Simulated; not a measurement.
# Charge trapping in glassy 58SiO2-42ZnO (mol %) (67 atoms), part 2 of 4

Does an extra electron or hole in glassy 58SiO2-42ZnO (mol %) (67 atoms) stay spread out, or do the atoms trap it?

Kohn-Sham DFT, PBE, PAW (set soft_1), plane waves.

The cell: 15 Si, 11 Zn and 41 O. The quench rate of 500 K/ps is orders of magnitude faster than experiment. The starting topology of bonds comes from the classical model. The Brillouin zone is sampled at Γ only, in a cell whose shortest periodic width is 10 Å.

So far. Step 2 (Single point at the start): The r.m.s. force at the start is 1.4 eV/Å. Step 3 (Relaxation): The relaxation converged after 10 steps, 5.62 eV below its start, with a largest force component of 0.046 eV/Å.

### Step 4. Single point at the relaxed geometry

The electronic structure is read at the final geometry, in a run of its own.

Input file input.yaml:

```yaml
crystal:
  lattice:
    - [9.78013, 0.0, 0.0]
    - [0.0, 9.78013, 0.0]
    - [0.0, 0.0, 9.78013]
  atoms:
    - { symbol: Si, position: [0.17679, 0.68431, 0.09306] }
    - { symbol: Si, position: [0.12291, 0.95675, 0.57624] }
    - { symbol: Si, position: [0.06785, 0.15583, 0.33208] }
    - { symbol: Si, position: [0.8275, 0.09534, 0.15615] }
    - { symbol: Si, position: [0.4746, 0.2701, 0.8975] }
    - { symbol: Si, position: [0.66156, 0.3463, 0.13996] }
    [... 55 atom lines left out ...]
    - { symbol: O, position: [0.01338, 0.96565, 0.69923] }
    - { symbol: O, position: [0.78268, 0.75203, 0.01813] }
    - { symbol: O, position: [0.52825, 0.87872, 0.9947] }
    - { symbol: O, position: [0.0699, 0.28689, 0.8734] }
    - { symbol: O, position: [0.08108, 0.7457, 0.21681] }
    - { symbol: O, position: [0.34784, 0.22266, 0.00317] }
kpoints:
  mp_grid: { grid: [1, 1, 1] }
hamiltonian:
  xc: pbe
  pseudopotentials: { kind: paw, paw: { folder: soft_1 } }
scf:
  occupations: { method: fixed }
output:
  forces: true
  stress: true
  populations: true
  dos:
    method: { smearing: { sigma: 0.08 } }
    de: 0.1
    projected: { site_lists: { O: [O], Si: [Si], Zn: [Zn] } }
  eigenvalues: true
  write_density: true
  write_potential: true
  volumetric_format: npy
  elf: true
```

On the command line:

```console
dft run input.yaml --threads 4 --pin off --max-ram 8192MiB --backend cpu --events-out ev --progress --plain --runs-dir out
```

Numbers of over 12 decimals in the logs are rounded to 6 here.

The log of the run:

```text
[...]
Crystal: 67 atoms, lattice volume = 935.479 Å³
Basis set: ecut = 420 eV, 18325 PW (Γ), exchange–correlation on 144×144×144 points (8 copies of the dense FFT grid, shifted against one another)
Bands: 286, of which v1, the nominal top of the filled ones, is band 219 counted from 1 (218 counted from 0)
Symmetry: 1 space group operations
[...]
k-points: 1
[...]
SCF iter   1: F=—  HF=-69393.583060 eV  |F-HF|=—  |Δ(HF+E_count)|=         —  Δρ=1.18e-1  dr2=1.11e2  ethr=3.10e-3  ⟨swp⟩=5.0  Hψ=1113  notcnv=0  defer=63
[...]
SCF iter  14: F=-69358.774101 eV  HF=-69358.774101 eV  |F-HF|=1.94e-9  |Δ(HF+E_count)|=   2.34e-9  Δρ=1.54e-6  dr2=1.67e-8  ethr=2.28e-11  ⟨swp⟩=21.0  Hψ=2832  notcnv=0
SCF 1 converged in 14 iterations: F = -69358.774101 eV  dr2 = 1.67e-8
[...]
SCF converged after 14 iterations
Free energy (F): -69358.774101 eV
[...]
Internal energy: -69358.774101 eV  (E = F + TS)
E sigma→0 (E₀):  -69358.774101 eV
Fermi energy:    3.313685 eV
[...]
--- Forces (eV/Å), atoms counted from 1 ---
  atom   1  Si     0.00381289    -0.00226322     0.00383438
  atom   2  Si    -0.00299320     0.00085539     0.00260344
  atom   3  Si    -0.00135622     0.00237097     0.01053944
  atom   4  Si    -0.01514065     0.00740880    -0.01166503
  atom   5  Si     0.00113877     0.01407233    -0.01161415
  atom   6  Si    -0.00601828    -0.01266283     0.00068981
  atom   7  Si     0.00225965    -0.03621454     0.00616966
  atom   8  Si     0.00206893    -0.00465498    -0.00014599
  atom   9  Si    -0.00290946    -0.00823378    -0.01247958
  atom  10  Si    -0.00179575     0.00858693     0.00050863
  atom  11  Si     0.00772980     0.01027835     0.00565449
  atom  12  Si    -0.00276929    -0.00272933    -0.00748375
  atom  13  Si    -0.00667142     0.01008051    -0.01243317
  atom  14  Si     0.00135159     0.00548157     0.00383830
[...]
atom  66  O     -0.00135182    -0.00639576     0.00381980
  atom  67  O      0.00427142    -0.00527773     0.00528215
  max |Σ_I F_I| component: 3.88e-5 eV/Å
--- Stress (GPa, compression-positive) ---
        0.065606       0.421975       2.022732
        0.421972       0.113162      -1.864128
        2.022734      -1.864127      -0.562632
  P = ⅓ Tr σ = -0.1280 GPa (-1.280 kbar)
--- Band table (eV) ---
[...]
--- Löwdin populations: 67 sites ---
  site symbol       q [e]
     0     Si      2.4002
     1     Si      2.3758
     2     Si      2.3036
[...]
66      O      6.8120
  spilling = 0.011177 (of n_electrons = 438.000000)
```

Run time: 9.5 s. Hardware: 4 threads of Intel Xeon at 2.60GHz (Ice Lake), shared host; peak memory 1.2 GiB; 34 s of CPU time.

Numbers from this run:

| Quantity | Value |
| --- | --- |
| free energy | -69358.7741 eV |
| free energy per atom | -1035.2056 eV/atom |
| SCF cycles | 14 |
| pressure | -0.128 GPa |
| r.m.s. force component | 0.00781 eV/Å |
| longest force | 0.05002 eV/Å |
| Fermi energy | 3.314 eV |
| gap (highest filled to lowest empty level) | 2.87 eV |
| spilling of the projection | 0.01118 |

Löwdin charges by element and coordination (they lack the spilled electrons, 0.073 e an atom on average):

```tsv
element	coordination	atoms	mean charge (e)	spread	least	most
O	all	41	-0.886	0.113	-1.25	-0.758
O	2	21	-0.821	0.0816	-0.961	-0.758
O	3	19	-0.938	0.0761	-1.02	-0.800
O	4	1	-1.25	0	-1.25	-1.25
Si	all	15	1.64	0.0318	1.60	1.71
Zn	all	11	1.51	0.0152	1.48	1.53
Zn	3	2	1.49	0.0092	1.48	1.50
Zn	4	8	1.51	0.0147	1.48	1.53
Zn	5	1	1.51	0	1.51	1.51
```

Density of states as counts of states in windows of 1 eV (from the Fermi level), total and the larger projections:

```tsv
from (eV)	to (eV)	total	O p	Zn d	Si p	O s
-18	-17	24.2	0.3	0.3	3.0	19.4
-17	-16	15.1	0.2	0.3	1.7	12.3
-16	-10	0.0	0.0	0.0	0.0	0.0
-10	-9	5.2	3.3	0.1	0.3	0.2
-9	-8	6.8	4.3	0.1	0.4	0.4
-8	-7	13.8	8.9	0.9	1.3	0.7
-7	-6	21.8	12.7	5.1	2.5	0.3
-6	-5	59.9	20.9	34.3	2.8	0.4
-5	-4	68.8	18.8	45.8	1.7	0.8
-4	-3	48.7	30.9	12.1	2.2	1.5
-3	-2	44.9	36.6	4.8	1.3	0.9
-2	-1	51.0	44.4	3.8	1.0	0.6
-1	0	34.6	31.2	2.1	0.5	0.2
0	1	0.5	0.5	0.0	0.0	0.0
1	2	0.0	0.0	0.0	0.0	0.0
2	3	2.0	0.1	0.0	0.0	0.5
3	4	0.0	0.0	0.0	0.0	0.0
4	5	6.1	0.9	0.0	0.5	0.8
```

The curve was stored every 0.100 eV, coarse against its broadening of 0.08 eV, so these counts are rough.

With fixed occupations the program's Fermi level is the highest filled level; weight inside the gap is the broadening of levels at its edges.

Between -21 and -18 eV lie 43 more states.

The levels nearest the highest filled one (over half full), pooled over k-points and spins:

```tsv
level less the highest filled one (eV)	occupation
-0.397	2
-0.333	2
-0.258	2
-0.205	2
-0.116	2
0	2
2.87	0
4.25	0
4.70	0
4.83	0
5.14	0
5.35	0
```

ELF in the ac plane at fractional y = 0.083, with atoms of Si and Zn and O within 0.2 Å of it. It is the smooth field of the valence electrons, not physical close to the nuclei.

Values, 13 rows by 16 columns, each cell a mean:
```
0.11 0.15 0.60 0.75 0.42 0.11 0.06 0.02 0.02 0.01 0.00 0.01 0.18 0.58 0.69 0.39
0.01 0.08 0.24 0.43 0.19 0.02 0.05 0.26 0.37 0.18 0.04 0.04 0.03 0.07 0.11 0.09
0.06 0.12 0.09 0.04 0.02 0.02 0.18 0.62 0.73 0.37 0.11 0.11 0.10 0.13 0.09 0.10
0.26 0.20 0.07 0.07 0.14 0.08 0.12 0.28 0.41 0.18 0.08 0.00 0.07 0.13 0.07 0.12
0.26 0.18 0.09 0.12 0.19 0.13 0.05 0.04 0.10 0.15 0.14 0.08 0.13 0.08 0.03 0.13
0.14 0.44 0.53 0.24 0.06 0.11 0.06 0.05 0.12 0.41 0.53 0.25 0.09 0.02 0.01 0.03
0.47 0.73 0.62 0.71 0.11 0.18 0.46 0.47 0.19 0.21 0.36 0.21 0.04 0.00 0.01 0.05
0.32 0.74 0.74 0.62 0.08 0.43 0.82 0.80 0.35 0.13 0.15 0.09 0.02 0.13 0.36 0.24
0.54 0.28 0.34 0.13 0.02 0.15 0.44 0.45 0.16 0.13 0.16 0.16 0.06 0.42 0.79 0.74
0.66 0.25 0.47 0.34 0.06 0.16 0.19 0.06 0.06 0.20 0.52 0.64 0.38 0.46 0.75 0.63
0.18 0.21 0.61 0.56 0.22 0.59 0.66 0.27 0.03 0.44 0.80 0.81 0.56 0.25 0.51 0.47
0.07 0.07 0.29 0.29 0.23 0.46 0.42 0.15 0.02 0.24 0.58 0.56 0.30 0.41 0.59 0.38
0.21 0.10 0.45 0.59 0.30 0.18 0.11 0.02 0.00 0.01 0.06 0.08 0.27 0.74 0.79 0.76
```
Columns run along a (9.8 Å), rows up along c (9.8 Å). Atoms in or near the plane, at fractional coordinates: Si at (0.83, 0.16), Si at (0.26, 0.08), Zn at (0.02, 0.85), Zn at (0.71, 0.71), Zn at (0.43, 0.61), O at (0.13, 0.47), O at (0.94, 0.28).

Electrostatic potential energy in the ac plane at fractional y = 0.083, with atoms of Si and Zn and O within 0.2 Å of it. With pseudopotentials it is smooth inside the atoms' cores, unlike the true potential.

Values in eV, 13 rows by 16 columns, each cell a mean:
```
 -8   0   5   2   4   6   8   9   9  10  10   9  10   8  -2   0
-41 -28   5   9   9   9   9   9   9   9   8   7   8   9   6 -25
-31 -15   6   9  10   9   9   8   7   7  -3 -15  -3   7   7 -12
  6   7   8   9   9   7   2   1   5   4 -28 -41 -29   4   9   8
  9   7   6   8   8  -3 -35 -36  -6   5 -10 -26 -11   6  10  10
  8   4   1   7   8  -2 -31 -32  -4   7   7   7   7   9  10  10
  7 -20 -33  -1   9   8   1  -1   6   7   8   9   9  10  10   9
  2 -13 -18   5  10  10  -5 -13   2  -7   1   7   9  10  10   7
-12 -19  -1   8  10  10   9   7  -1 -18  -5   7   9   9  -8 -18
 -4  -3   3   7   9   9  10   9   7   5   4   3   1  -5 -25 -31
  8   7   5  -1  -6   2   7  10  10  10  -5 -15 -22 -20 -19   2
  9   8   2 -24 -20 -19   4   9  10  10   9   4 -16 -23 -13   6
  9   8   3 -17 -23 -13   5   9  10  10  10   9   6  -3 -24   0
```
Columns run along a (9.8 Å; values clipped at the 3rd and 97th percentile), rows up along c (9.8 Å). Atoms in or near the plane, at fractional coordinates: Si at (0.83, 0.16), Si at (0.26, 0.08), Zn at (0.02, 0.85), Zn at (0.71, 0.71), Zn at (0.43, 0.61), O at (0.13, 0.47), O at (0.94, 0.28).

Filled and empty levels are parted by 2.87 eV (at Γ alone); a semilocal functional tends to put such gaps too low. In a disordered cell it changes from sample to sample, and tail or defect levels can set it. Mean Löwdin charges: O -0.89, Si +1.64, Zn +1.51 e (they miss 1.1 % of the electrons, so they add up to more than the cell's charge).

### Step 5. An extra electron, atoms held

The electron count changes by one with the atoms held: a vertical process, on a uniform background, with spin and a narrow Fermi–Dirac smearing. Its energy against the neutral cell hangs on the program's zero of potential.

Input file input.yaml:

```yaml
crystal:
  lattice:
    - [9.78013, 0.0, 0.0]
    - [0.0, 9.78013, 0.0]
    - [0.0, 0.0, 9.78013]
  atoms:
    [... the 67 atom lines of step 4 ...]
total_charge: -1
kpoints:
  mp_grid: { grid: [1, 1, 1] }
hamiltonian:
  xc: pbe
  pseudopotentials: { kind: paw, paw: { folder: soft_1 } }
scf:
  occupations: { method: fermi_dirac, width: 0.01 }
  lower_state_search: "off"
output:
  forces: true
  stress: true
  populations: true
  dos:
    method: { smearing: { sigma: 0.1 } }
    de: 0.1
    projected: { site_lists: { O: [O], Si: [Si], Zn: [Zn] } }
  eigenvalues: true
  write_density: true
  write_potential: true
  volumetric_format: npy
magnetization:
  spin_polarized: true
  initial_magnetization: 1
```

The log of the run:

```text
[...]
Crystal: 67 atoms, lattice volume = 935.479 Å³
Basis set: ecut = 420 eV, 18325 PW (Γ), exchange–correlation on 144×144×144 points (8 copies of the dense FFT grid, shifted against one another)
Bands: 287, of which v1, the nominal top of the filled ones, is band 220 counted from 1 (219 counted from 0)
Symmetry: 1 space group operations
[...]
k-points: 1
[...]
Starting moments: Σ|m| = 1 μB on 67 of 67 sites
[...]
SCF iter   1: F=—  HF=-69384.041273 eV  |F-HF|=—  |Δ(HF+E_count)|=         —  Δρ=5.63e-2 (↑5.50e-2 ↓5.63e-2)  dr2=1.03e2  dr2_m=2.26e-2  M=1.000 μB ∫|m|=1.007 μB  β_m=1.00  ethr=3.10e-3  ⟨swp⟩=6.0  Hψ=2524  notcnv=0  defer=40
[...]
spin=Collinear: Resta preconditioning applied to the charge; magnetization (m = ρ↑ − ρ↓) channel mixes plain (no charge-response kernel on spin).
SCF iter   2: F=—  HF=-69361.204213 eV  |F-HF|=—  |Δ(HF+E_count)|=         —  Δρ=2.82e-2 (↑2.80e-2 ↓2.82e-2)  dr2=3.21e1  dr2_m=1.33e-3  M=0.988 μB ∫|m|=1.026 μB  β_m=0.30  ethr=3.10e-3  ⟨swp⟩=2.5  Hψ=1057  notcnv=0  defer=126
[...]
SCF iter   8: F=—  HF=-69352.594688 eV  |F-HF|=—  |Δ(HF+E_count)|=   2.93e-3  Δρ=4.41e-4 (↑4.36e-4 ↓4.41e-4)  dr2=3.12e-3  dr2_m=5.18e-4  M=0.844 μB ∫|m|=0.882 μB  β_m=0.30  ethr=2.90e-6  ⟨swp⟩=3.0  Hψ=827  notcnv=0  defer=122
[...]
spin-set hold released at iteration 8 (site moments contracting): the magnetisation degrees of freedom join the quasi-Newton model from the next iteration; the mixer history was flushed
SCF iter   9: F=—  HF=-69352.597689 eV  |F-HF|=—  |Δ(HF+E_count)|=   3.00e-3  Δρ=3.49e-4 (↑3.43e-4 ↓3.49e-4)  dr2=2.08e-3  dr2_m=2.91e-4  M=0.837 μB ∫|m|=0.875 μB  β_m=0.59  ethr=7.10e-7  ⟨swp⟩=2.0  Hψ=580  notcnv=0  defer=122
[...]
SCF iter  19: F=-69352.603957 eV  HF=-69352.603957 eV  |F-HF|=2.91e-10  |Δ(HF+E_count)|=   3.78e-9  Δρ=2.03e-7 (↑2.03e-7 ↓1.82e-7)  dr2=6.86e-10  dr2_m=1.28e-10  M=0.781 μB ∫|m|=0.814 μB  ethr=1.00e-12  ⟨swp⟩=5.0  Hψ=3085  notcnv=0
SCF 1 converged in 19 iterations: F = -69352.603957 eV  dr2 = 6.86e-10
[...]
SCF converged after 19 iterations
Magnetization: 0.7808 μB (219.8904 up, 219.1096 down)
Absolute magnetization: 0.8250 μB (∫|ρ↑−ρ↓|, with the PAW one-centre terms)
[...]
Per-site moments (μB) at R_I (Å): [(0.00153485, 0.667490), (0.00123702, 0.665386), (0.000833212, 0.664146), (0.000978193, 0.652807), (0.00220321, 0.664361), [...]
Free energy (F): -69352.603957 eV
[...]
Internal energy: -69352.597043 eV  (E = F + TS)
E sigma→0 (E₀):  -69352.600500 eV
Entropy (-TS):   -0.006914 eV (-0.103 meV/atom)
Fermi energy:    6.184880 eV
[...]
--- Forces (eV/Å), atoms counted from 1 ---
  atom   1  Si    -0.06203049    -0.14791534    -0.14715860
  atom   2  Si     0.03459218    -0.02750543     0.20479219
  atom   3  Si     0.03856936     0.01582874    -0.02244950
  atom   4  Si    -0.01628002    -0.07050209    -0.16620070
  atom   5  Si    -0.08014771    -0.01989929    -0.12932312
  atom   6  Si     0.01095385     0.06693471    -0.05129318
  atom   7  Si     0.00854313    -0.10261372     0.11217667
  atom   8  Si    -0.04334537    -0.06753798     0.05737146
  atom   9  Si    -0.00216380    -0.07813574    -0.05953540
  atom  10  Si    -0.01352130     0.00070864    -0.09806430
  atom  11  Si    -0.07975482     0.05355983    -0.00951433
  atom  12  Si    -0.04123705     0.00982536    -0.16606234
  atom  13  Si     0.07496649     0.06434656    -0.10090367
  atom  14  Si    -0.00416664     0.02499019     0.02326176
[...]
atom  66  O     -0.02327701     0.07404727     0.15235267
  atom  67  O      0.04975910    -0.05945929     0.10279592
  max |Σ_I F_I| component: 1.36e-5 eV/Å
--- Stress (GPa, compression-positive) ---
        0.675572       0.408090       1.951761
        0.408088       0.763199      -1.656503
        1.951763      -1.656502       0.067146
  P = ⅓ Tr σ = 0.5020 GPa (5.020 kbar)
--- Band table (eV) ---
[...]
--- Löwdin populations: 67 sites ---
  site symbol       q [e]    m [muB]
     0     Si      2.4186     0.0139
     1     Si      2.3909     0.0079
     2     Si      2.3161     0.0064
[...]
66      O      6.8166     0.0044
  spilling = 0.011257 (of n_electrons = 439.000000)
```

The job ended after 24 s (4 threads; peak memory 1.8 GiB; 93 s of CPU time).

An extra electron, atoms held: the energy stands 6.17 eV above that of the reference, with a moment of 0.78 μB.

The levels nearest the highest filled one (over half full), pooled over k-points and spins:

```tsv
level less the highest filled one (eV)	occupation
-2.96	1
-2.88	1
-2.88	1
0	0.89
0.0419	0.11
1.41	0
1.46	0
1.87	0
```

Spin density in the ac plane at fractional y = 0.083, with atoms of Si and Zn and O within 0.2 Å of it.

Values in units of 1e-3 e/Å³, 13 rows by 16 columns, each cell a mean:
```
 1.5  1.2  0.0 -0.2  0.3  0.7  0.8  0.8  0.7  0.7  0.8  0.9  0.7  0.1 -0.2  0.4
-0.1  0.7  0.6  0.1  0.3  0.6  0.6  0.4  0.3  0.8  1.8  2.3  1.7  0.9  1.0  0.9
 0.7  1.4  1.2  0.6  0.6  0.8  0.7  0.0 -0.1  0.8  3.4  4.0  3.8  1.4  1.0  1.3
 0.4  0.7  0.8  0.6  0.7  1.6  2.4  1.1  0.4  2.1  3.1  3.1  2.7  1.8  0.5  0.4
 0.3  0.6  0.7  0.6  0.9  2.4  1.4  1.0  2.2  2.1  2.8  1.5  3.0  2.0  0.7  0.3
 0.4  0.2  0.3  0.4  1.0  1.9  0.5  1.0  1.5  0.3  0.3  1.4  1.8  1.2  0.6  0.5
 0.2  1.2  2.7  0.1  0.4  0.5  0.4  0.7  0.2  0.6  0.7  0.9  0.8  0.6  0.5  0.4
 0.2  0.3  0.7  0.1  0.2  0.1  0.6  2.0  0.3  1.8  2.0  1.4  0.7  0.4  0.3  0.3
 0.2  0.8  0.9  0.4  0.3  0.2  0.1  0.2  0.8  1.0  1.2  0.8  0.4  0.2  0.0  0.4
 0.1  0.6  0.5  0.2  0.2  0.2  0.2  0.4  0.7  0.5  0.2  0.2  0.0  0.0  0.7  2.6
 0.2  0.2  0.1  0.2  0.2  0.1  0.0  0.2  0.3  0.1  0.1  0.3  0.1  0.3  0.3  0.2
 0.4  0.6  1.2  1.4  0.5  0.5  0.3  0.3  0.2  0.2  0.2  0.7  1.7  1.1  0.4  0.3
 0.5  0.8  0.9  1.0  0.8  1.3  0.8  0.6  0.5  0.4  0.5  0.9  1.2  0.2 -0.9 -0.2
```
Columns run along a (9.8 Å), rows up along c (9.8 Å). Atoms in or near the plane, at fractional coordinates: Si at (0.83, 0.16), Si at (0.26, 0.08), Zn at (0.02, 0.85), Zn at (0.71, 0.71), Zn at (0.43, 0.61), O at (0.13, 0.47), O at (0.94, 0.28).

### Step 6. An extra electron, atoms relaxed

The atoms now respond to the charge; the energy gained comes from screening by the atoms, from trapping if the charge localises, and from any strain left in the reference.

input.yaml, the sections that differ from step 5:

```yaml
output:
  forces: true
relax:
  f_tol: 0.05
  max_steps: 90
# crystal, total_charge, kpoints, hamiltonian, scf, magnetization: as in step 5
```

The log of the run:

```text
[...]
Crystal: 67 atoms, lattice volume = 935.479 Å³
Basis set: ecut = 420 eV, 18325 PW (Γ), exchange–correlation on 144×144×144 points (8 copies of the dense FFT grid, shifted against one another)
Bands: 287, of which v1, the nominal top of the filled ones, is band 220 counted from 1 (219 counted from 0)
Symmetry: 1 space group operations
[...]
k-points: 1
[...]
Starting moments: Σ|m| = 1 μB on 67 of 67 sites
[...]
SCF iter   1: F=—  HF=-69384.041273 eV  |F-HF|=—  |Δ(HF+E_count)|=         —  Δρ=5.63e-2 (↑5.50e-2 ↓5.63e-2)  dr2=1.03e2  dr2_m=2.26e-2  M=1.000 μB ∫|m|=1.007 μB  β_m=1.00  ethr=3.10e-3  ⟨swp⟩=6.0  Hψ=2524  notcnv=0  defer=40
[...]
SCF iter  13: F=-69352.603947 eV  HF=-69352.603955 eV  |F-HF|=8.62e-6  |Δ(HF+E_count)|=   2.75e-5  Δρ=2.40e-5 (↑2.40e-5 ↓2.28e-5)  dr2=1.47e-5  dr2_m=2.46e-7  M=0.789 μB ∫|m|=0.823 μB  ethr=4.48e-9  ⟨swp⟩=2.0  Hψ=1578  notcnv=0
SCF 1 converged in 13 iterations: F = -69352.603947 eV  dr2 = 1.47e-5
[...]
relax step   1: F+E_penalty+E_count = -69352.60394657 eV  Δ(F+E_penalty+E_count) = +0.000e0 eV  max|allowed force component| = 2.106e-1 eV/Å  Δτ_max = 0.0000 Å  (13 SCF iters, dr2 threshold 6.25e-5 eV, accepted)
[...]
relax step   2: F+E_penalty+E_count = -69352.61949755 eV  Δ(F+E_penalty+E_count) = -1.555e-2 eV  max|allowed force component| = 1.361e-1 eV/Å  Δτ_max = 0.0125 Å  (6 SCF iters, dr2 threshold 2.77e-6 eV, accepted)
[...]
relax step   3: F+E_penalty+E_count = -69352.63927418 eV  Δ(F+E_penalty+E_count) = -1.978e-2 eV  max|allowed force component| = 6.578e-2 eV/Å  Δτ_max = 0.0390 Å  (10 SCF iters, accepted)
[...]
relax step   4: F+E_penalty+E_count = -69352.60547479 eV  Δ(F+E_penalty+E_count) = +3.380e-2 eV  max|allowed force component| = 3.080e-1 eV/Å  Δτ_max = 0.1191 Å  (11 SCF iters, rejected (line search))
[...]
relax step   5: F+E_penalty+E_count = -69352.64468063 eV  Δ(F+E_penalty+E_count) = -5.406e-3 eV  max|allowed force component| = 5.184e-2 eV/Å  Δτ_max = 0.0383 Å  (10 SCF iters, accepted)
[...]
relax step   6: F+E_penalty+E_count = -69352.64153629 eV  Δ(F+E_penalty+E_count) = +3.144e-3 eV  max|allowed force component| = 7.920e-2 eV/Å  Δτ_max = 0.1000 Å  (10 SCF iters, rejected (line search))
[...]
relax step   7: F+E_penalty+E_count = -69352.64670353 eV  Δ(F+E_penalty+E_count) = -2.023e-3 eV  max|allowed force component| = 4.397e-2 eV/Å  Δτ_max = 0.0379 Å  (9 SCF iters, accepted)
SCF converged after 9 iterations
Magnetization: 0.8630 μB (219.9315 up, 219.0685 down)
Absolute magnetization: 0.9151 μB (∫|ρ↑−ρ↓|, with the PAW one-centre terms)
[...]
Per-site moments (μB) at R_I (Å): [(0.00173929, 0.668827), (0.00133321, 0.664735), (0.000770289, 0.664948), (0.00101698, 0.652973), (0.00221863, 0.663894), [...]
Free energy (F): -69352.646704 eV
[...]
Internal energy: -69352.641708 eV  (E = F + TS)
E sigma→0 (E₀):  -69352.644206 eV
Entropy (-TS):   -0.004996 eV (-0.075 meV/atom)
Fermi energy:    6.096181 eV
[...]
--- Forces (eV/Å), atoms counted from 1 ---
  atom   1  Si     0.01713098    -0.01516817    -0.00011820
  atom   2  Si     0.01648576    -0.00022528     0.00666603
  atom   3  Si    -0.00283780    -0.01060613    -0.00137781
  atom   4  Si     0.00091589    -0.01268251    -0.02076077
  atom   5  Si     0.02701395    -0.00004714    -0.01812192
  atom   6  Si     0.00488946     0.00960242    -0.00051065
  atom   7  Si    -0.00489866     0.01910472     0.00083881
  atom   8  Si    -0.00760991    -0.02169385     0.01307511
  atom   9  Si     0.00021683    -0.00852630    -0.01456807
  atom  10  Si     0.00344437     0.00381193    -0.01035489
  atom  11  Si    -0.00273283    -0.00595227     0.00225092
  atom  12  Si    -0.00844660    -0.02005485     0.00824482
  atom  13  Si     0.00006513     0.00653269     0.01373660
  atom  14  Si    -0.00285630     0.00150737     0.01592708
[...]
atom  66  O     -0.01036656    -0.00156638     0.00946445
  atom  67  O     -0.01166086     0.00731841    -0.00997520
  max |Σ_I F_I| component: 1.05e-4 eV/Å
--- Relaxed structure (7 steps of the walk, 5 accepted, 0 SCFs on fresh bases) ---
  F+E_penalty+E_count = -69352.64670353 eV   max|allowed force component| = 4.397e-2 eV/Å
  atoms:
    - { symbol: Si, position: [0.174895, 0.684690, 0.092323] }
    - { symbol: Si, position: [0.120045, 0.958299, 0.575856] }
    - { symbol: Si, position: [0.067907, 0.157513, 0.331965] }
    - { symbol: Si, position: [0.826292, 0.096008, 0.156401] }
[...]
- { symbol: O, position: [0.347989, 0.223202, 0.00363142] }
```

Run time: 58 s. Hardware: 4 threads; peak memory 1.8 GiB.

The relaxation converged after 7 steps, 0.0428 eV below its start, with a largest force component of 0.044 eV/Å.

An extra electron, atoms relaxed: the energy stands 6.13 eV above that of the reference, with a moment of 0.86 μB.

(Part 2 of 4 ends here.)

[Logs are printed without paths, hosts, clocks, repeated set-up lines and the standing remarks that a program may print on its own settings, such as how far it seeks lower states.]

[Hosts, paths, dates, database ids (printed as entryN), source tags and the programs' standing remarks are cut or masked in the printed files.]
